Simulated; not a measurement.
Planning a GW calculation on HfSeS (1T monolayer (Janus)).

The cell holds 3 atoms: 1 Hf, 1 S and 1 Se. Its edges and angles: a = 3.718 Å, b = 3.718 Å, c = 29.200 Å, α = 90.0°, β = 90.0°, γ = 120.0°. Vacuum lies along c.

```
Hf S Se
1.0
     3.71793    0.00000    0.00000
    -1.85897    3.21982    0.00000
     0.00000    0.00000   29.20000
Hf S Se
1 1 1
Direct
  0.00000 0.00000 0.50403
  0.33333 0.66667 0.55154
  0.66667 0.33333 0.44846
```

The structure was relaxed with PBE. The runs that relaxed it are not among those shown. Spin-orbit coupling is left out unless a run names it.

Runs so far (start PBE, PAW set soft_1 files, 6×6×1 mesh). Times are wall times on 4 threads of Arm Neoverse V2, shared host, good to a factor of about two.

```
bands summed  cutoff (eV)  gap on the mesh (eV)     time
         135           27                 1.762     28 s
         338           54                 1.794  2.3 min
```

Q: What should the next rung give, with 701 bands and screening to 90 eV, and where is the limit?

The error falls about as one over the bands when the cutoff rises with them. A line through the two highest rungs given predicts 1.806 eV; the run gave 1.892 eV, a miss of 0.087 eV, so the law fails here: the steps don't follow it yet. The two highest rungs put the limit near 1.984 eV, the pair below near 1.816 eV; neither can be trusted until a further rung is run.

Gaps are over the mesh's points; an edge off the mesh would be missed. Limits: not at the basis limit; coarse mesh for a sheet; no spin-orbit coupling.

[Paths, hosts, dates, memory and timing lines, banners, echoed tables and standing remarks are left out of the program output.]

[Logs are printed without paths, hosts, clocks, repeated set-up lines and the standing remarks that a program may print on its own settings, such as how far it seeks lower states.]

[Runs of the session that timed out or met a known fault of the program may be left out.]

[Cells called generated may have been cut or substituted from an entry of the Crystallography Open Database or the Materials Project.]

[Hosts, paths, dates, database ids (printed as entryN), source tags and the programs' standing remarks are cut or masked in the printed files.]
